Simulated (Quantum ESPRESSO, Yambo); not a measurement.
# Quasiparticle gap of InS (GaSe-type monolayer) in Yambo, part 3 of 3

Wanted: ground state, empty states, screening and self-energy for InS (GaSe-type monolayer).

Quantum ESPRESSO 7.5 and Yambo 5.3.0; PBE and many-body steps on it, plane waves. Known limits of the many-body steps: not at the basis limit; no spin-orbit coupling.

So far. Step 3 (Bands along the symmetry lines): The gap is 1.646 eV, +0.002 eV from the run before at this level. Step 4 (Empty states on the mesh, 6×6×1 mesh, 98 bands): On this mesh the gap is 1.645 eV.

## 6. Screening and self-energy, 6×6×1 mesh, 98 bands, screening to 88.4 eV

Now the one-shot GW correction: screening in the RPA, then the self-energy of the levels asked for.

This step: G0W0 on PBE, plane waves, norm-conserving pseudopotentials.

The input, gw1.in:

```
HF_and_locXC
gw0
dyson
ppa
em1d
rim_cut
rim_w
RandQpts= 3000000
RandGvec= 100 RL
CUTGeo= "slab z"
RandGvecW= 9 RL
EXXRLvcs= 80 Ry
VXCRLvcs= 320 Ry
Chimod= "HARTREE"
% BndsRnXp
 1 | 98 |
%
NGsBlkXp= 6.5 Ry
% LongDrXp
 1 | 1 | 0 |
%
% GbndRnge
 1 | 98 |
%
DysSolver= "n"
ExtendOut
PPAPntXp= 27.21138 eV
% QPkrange
 2 | 2 | 26 | 29 |
 1 | 1 | 26 | 29 |
%
```

On the command line:

```
$ OMP_NUM_THREADS=2 mpirun -n 4 yambo -F gw1.in -J gw1 -C gw1 > gw1.log
```

Output:

```text
 Yambo, version 5.3.0

 [02] CORE Variables Setup
 =========================

  [... cell, symmetries and grids as in the set-up ...]

  [02.05] Energies & Occupations
  ==============================

  [X] === General ===
  [X] Electronic Temperature                        :  0.000000  0.000000 [eV K]
  [X] Bosonic    Temperature                        :  0.000000  0.000000 [eV K]
  [X] Finite Temperature mode                       : no
  [X] El. density                                   :  0.21304E+24 [cm-3]
  [X] Fermi Level                                   : -0.764621 [eV]

  [X] === Gaps and Widths ===
  [X] Conduction Band Min                           :  1.644862 [eV]
  [X] Valence Band Max                              :  0.000000 [eV]
  [X] Filled Bands                                  :  27
  [X] Empty Bands                                   :   28   98
  [X] Direct Gap                                    :  1.727935 [eV]
  [X] Direct Gap localized at k                     :  1
  [X] Indirect Gap                                  :  1.644862 [eV]
  [X] Indirect Gap between kpts                     :  2  1
  [X] Last valence band width                       :  0.898428 [eV]
  [X] 1st conduction band width                     :  1.449675 [eV]

 [03] Transferred momenta grid and indexing
 ==========================================

 IBZ Q-points                                      :   7
 BZ  Q-points                                      :   36

 K/Q-points units:
 rlu = crystal or reduced units; cc = cartesian coordinates; iku = interal k-units

 Q [1]          [rlu]:  0.000000  0.000000  0.000000
 Q [2]          [rlu]:  0.14337E-17  0.16667       0.0000
 Q [3]          [rlu]:  0.28675E-17  0.33333       0.0000
 Q [4]          [rlu]: -0.43012E-17 -0.50000       0.0000
 Q [5]          [rlu]:  0.166667  0.166667  0.000000
 Q [6]          [rlu]:  0.166667  0.333333  0.000000
 Q [7]          [rlu]:  0.333333  0.333333  0.000000

 [04] Coloumb potential Random Integration (RIM)
 ===============================================

 Performing RIM of v_slab

  [04.01] RIM initialization
  ==========================

  * Diagonal components only detected *

  8 x (sBL volume)        :  0.032226 [a.u.]
  sBZ random points       :  3000000
  Points outside the sBZ  :  24000829
  RL volume               :  0.145015 [a.u.]
  Integrated volume       :  0.145010 [a.u.]

  [04.02] RIM integrals
  =====================

  Gamma point sphere radius             :  0.038281 [a.u.]
  Points outside the sphere             :  2398884
  [Int_sBZ(q=0) 1/q^2]*(Vol_sBZ)^(-1/3) =:  7.601719
                                 should be <:  7.795600

  Summary of Coulomb integrals for non-metallic bands |Q|[au] RIM/Bare

  Q [1] 0.100000E-4 0.975129 * Q [2] 0.163033 1.057926
  Q [5] 0.282382 1.039054 * Q [3] 0.326067 1.031867
  Q [6] 0.431346 1.019679 * Q [4] 0.489100 1.015532
  Q [7] 0.564764 1.011618
  Non-periodic chartesian directions : none
  Optical renormalization            :  35.90480 [au]
  Polarizability dimension           : length

 [05] Coloumb potential CutOffslab
 =================================

 Cut directionsZ
 Slab Cutoff:Z
 Symmetry test passed : yes

 [06] Dipoles
 ============

  [06.01] Setup: observables and procedures
  =========================================

  [WARNING] [x,Vnl] slows the Dipoles computation. To neglect it rename the ns.kb_pp file

 [07] Dynamic Dielectric Matrix (PPA)
 ====================================

 [WR./gw1//ndb.pp]---------------------------------------------------------------
  Brillouin Zone Q/K grids (IBZ/BZ)                :    7   36    7   36
  RL vectors                                       :  24793 [WF]
  Coulomb cutoff potential                         : slab z
  Electronic Temperature                           :  0.000000 [K]
  Bosonic    Temperature                           :  0.000000 [K]
  PPA    diel. fun.  energies                      : Perdew, Burke & Ernzerhof(X)+Perdew, Burke & Ernzerhof(C)
  wavefunctions                                    : Perdew, Burke & Ernzerhof(X)+Perdew, Burke & Ernzerhof(C)
  Global Gauge                                     : length
  X matrix size                                    :   407
  X band range                                     :    1   98
  X e/h energy range                               : -1.000000 -1.000000 [eV]
  X Time ordering                                  : R
  X Hxc Kernel                                     : HARTREE
  X Drude frequency                                :  0.000000  0.000000
  X poles                                          :  100.0000 [o/o]
  RL vectors in the sum                            :  24793
  [r,Vnl] included                                 : yes
  Field direction                                  :  0.707107E-5  0.707107E-5   0.00000
  BZ energy Double Grid                            : no
  BZ energy DbGd points                            : 0
  BZ Q point size factor                           : -1.000000
  X Optical Averaged directions                    : none

 [08] Local Exchange-Correlation + Non-Local Fock
 ================================================

 [VXC] Plane waves :  165385
 [EXS] Plane waves :  20671

 QP @ state[ 1 ] K range:  1  2
 QP @ state[ 1 ] b range:  26  29

 [xc] Functional : Perdew, Burke & Ernzerhof(X)+Perdew, Burke & Ernzerhof(C)
 [xc] LIBXC used to calculate xc functional
  PP Number of Atomic Species                      :  2
  NLCC RL compoments                               :  165385
  PP Number of Atomic Species                      :  2
  NLCC RL compoments                               :  165385

 [xc] E_xc :  -37.45048 [Ha]
      E_xc :  -74.90095 [Ry]

  Local XC kind (lXC) : Perdew, Burke & Ernzerhof(X)+Perdew, Burke & Ernzerhof(C)
  Non-Local XC kind (nlXC) : Hartree-Fock

  Corrections @ K [1] :  [eV]
 <26|nlXC|26> = -16.45874  0.52477E-17 <26|lXC|26> = -13.70676 -0.18882E-15
 <27|nlXC|27> = -14.29013  0.48605E-17 <27|lXC|27> = -11.98200 -0.90158E-28
 <28|nlXC|28> = -8.188403  0.47675E-17 <28|lXC|28> = -11.59680 -0.23602E-16
 <29|nlXC|29> = -6.613839 -0.68912E-18 <29|lXC|29> = -10.67723 -0.10935E-27

  Corrections @ K [2] :  [eV]
 <26|nlXC|26> = -16.35768 -0.55020E-17 <26|lXC|26> = -13.51151  0.24538E-31
 <27|nlXC|27> = -14.48575  0.89111E-17 <27|lXC|27> = -12.20205  0.18882E-15
 <28|nlXC|28> = -8.685799 -0.34361E-17 <28|lXC|28> = -12.40605  0.67283E-30
 <29|nlXC|29> = -6.408780 -0.87823E-18 <29|lXC|29> = -10.64318 -0.14161E-15

 [09] Dyson equation: Newton solver
 ==================================

  [09.01] RIM-W interpolation
  ===========================

  [WARNING] RIM-W works only for 2D semiconductors with slab cutoff
  Found compatible q grid: 2D
  q_min[ 1 ]:  0.16667      0.16274E-12   0.0000     [rlu]
   0.166667  0.083333  0.000000 [iku]
  q_min[ 2 ]:  0.14337E-17  0.16667       0.0000     [rlu]
  -0.14710E-10  0.16667       0.0000     [iku]
  G-vectors :   9
  G-vectors loaded:   63
  Number of interpolated frequencies:  2

  Evaluating coefficients q = 0
  Evaluating coefficients q = 0

  [09.02] RIM-W integrals
  =======================

  8 x (sBL volume)        :  0.032226 [a.u.]
  sBZ random points       :  3000000
  Points outside the sBZ  :  24000829
  RL volume               :  0.145015 [a.u.]
  Integrated volume       :  0.145010 [a.u.]

  [09.03] RIM integrals
  =====================

  Comparison between head Wc = W - v averages: < Wc > [au] RIM-W/RIM

   < -Wc [Q = 1] > 0.256682E-1 0.263188E-4 * < -Wc [Q = 2] > 0.004162 0.003996
   < -Wc [Q = 3] > 0.771166E-3 0.757656E-3 * < -Wc [Q = 4] > 0.268797E-3 0.266131E-3
   < -Wc [Q = 5] > 0.001114 0.001091 * < -Wc [Q = 6] > 0.379758E-3 0.376336E-3
   < -Wc [Q = 7] > 0.185929E-3 0.185082E-3

  Comparison between head Wc = W - v averages: < Wc > [au] RIM-W/RIM

   < -Wc [G = 1,G`=0] > 0.256682E-1 0.263188E-4 * < -Wc [G = 2,G`=0] >-0.001913 0.000000
   < -Wc [G = 3,G`=0] >-0.001913 0.000000 * < -Wc [G = 4,G`=0] >-0.536471E-4  0.00000
   < -Wc [G = 5,G`=0] >-0.536471E-4  0.00000 * < -Wc [G = 6,G`=0] > 0.183096E-3  0.00000
   < -Wc [G = 7,G`=0] > 0.183096E-3  0.00000 * < -Wc [G = 8,G`=0] >-0.223174E-4  0.00000
   < -Wc [G = 9,G`=0] >-0.223174E-4  0.00000

 [10] G0W0 (W PPA)
 =================

 [  GW  ] Bands range     :    1   98
 [GW/PPA] G damping       :  0.100000 [eV]

 QP @ state[ 1 ] K range:  1  2
 QP @ state[ 1 ] b range:  26  29

  Sc/G bands                                       :    1   98
  Sc/G damping                                     :  0.100000 ev
  Sc bands terminator                              : no
  Sx RL components                                 :  20671

  QP @ state[ 1 ] K range                          :  1  2
  QP @ state[ 1 ] b range                          :  26  29
  GF energies kind                                 : Perdew, Burke & Ernzerhof(X)+Perdew, Burke & Ernzerhof(C)
  GF WF`s kind                                     : Perdew, Burke & Ernzerhof(X)+Perdew, Burke & Ernzerhof(C)
  Xs energies kind                                 : Perdew, Burke & Ernzerhof(X)+Perdew, Burke & Ernzerhof(C)
  Xs WF`s kind                                     : Perdew, Burke & Ernzerhof(X)+Perdew, Burke & Ernzerhof(C)

 [14] Game Over & Game summary
```

Numbers from this step:

* G0W0 gap on the points computed: 3.251 eV
* starting gap on the mesh: 1.645 eV
* k of the valence top: 0, 0.1667, 0
* k of the conduction bottom: 0, 0, 0
* least direct G0W0 gap on the computed points: 3.356 eV
* Z at the valence top: 0.7709
* Z at the conduction bottom: 0.7906

The gap on the mesh goes from 1.64 eV to 3.25 eV, a correction of +1.61 eV.

Limits: finite bands, cutoff and mesh; no spin-orbit coupling. v1 is the top filled band, c1 the lowest empty one. The levels before and after the correction (eV, zero at the valence-band top of each column):

```
           conduction bottom  valence top
Kohn-Sham               1.64         0.00
     G0W0               3.25         0.00
```

```
                    level  energy (eV)
Kohn-Sham            Γ v2       -0.779
Kohn-Sham            Γ v1       -0.083
Kohn-Sham            Γ c1        1.645
Kohn-Sham            Γ c2        3.076
Kohn-Sham  (0 0.167 0) v2       -1.025
Kohn-Sham  (0 0.167 0) v1        0.000
Kohn-Sham  (0 0.167 0) c1        2.497
Kohn-Sham  (0 0.167 0) c2        3.764
     G0W0            Γ v2       -0.679
     G0W0            Γ v1       -0.105
     G0W0            Γ c1        3.251
     G0W0            Γ c2        4.705
     G0W0  (0 0.167 0) v2       -0.957
     G0W0  (0 0.167 0) v1        0.000
     G0W0  (0 0.167 0) c1        4.245
     G0W0  (0 0.167 0) c2        5.415
```

## 7. Where the time went

Times are wall times on the hardware named with each run, good to a factor of about two.

```
                          step     time  memory (GiB)
                  ground state     37 s           1.6
bands along the symmetry lines     19 s           1.3
      empty states on the mesh     22 s           1.2
```

## 8. Outcome

```json
{
  "PBE gap": "1.64 eV, indirect",
  "G0W0 gap on the mesh": "3.25 eV",
  "GW settings": "6×6×1 mesh, 98 bands, screening to 88.4 eV, Godby-Needs plasmon pole",
  "known limits": "not at the basis limit; no spin-orbit coupling"
}
```

What this shows: G0W0 moves the gap on the mesh from 1.64 eV to 3.25 eV (+1.61 eV), with Z of 0.77 and 0.79 at the edges. Only 2 of the mesh's irreducible points were corrected, so a valley elsewhere could overtake. The dearest step here is «screening and self-energy». Bands and cutoff are finite, so the gap is not at the basis limit. The miss can reach some tenths of an eV and take either sign; the mesh is an error of its own. In the G0W0 run levels were corrected at 2 k points alone, so a gap called «on the mesh» is the least over those, and an edge elsewhere would be missed. The many-body steps are scalar-relativistic: spin-orbit coupling is not in them.

[Paths, hosts, dates, memory and timing lines, banners, echoed tables and standing remarks are left out of the program output.]

[Logs are printed without paths, hosts, clocks, repeated set-up lines and the standing remarks that a program may print on its own settings, such as how far it seeks lower states.]

[Runs of the session that timed out or met a known fault of the program may be left out.]

[Hosts, paths, dates, database ids (printed as entryN), source tags and the programs' standing remarks are cut or masked in the printed files.]
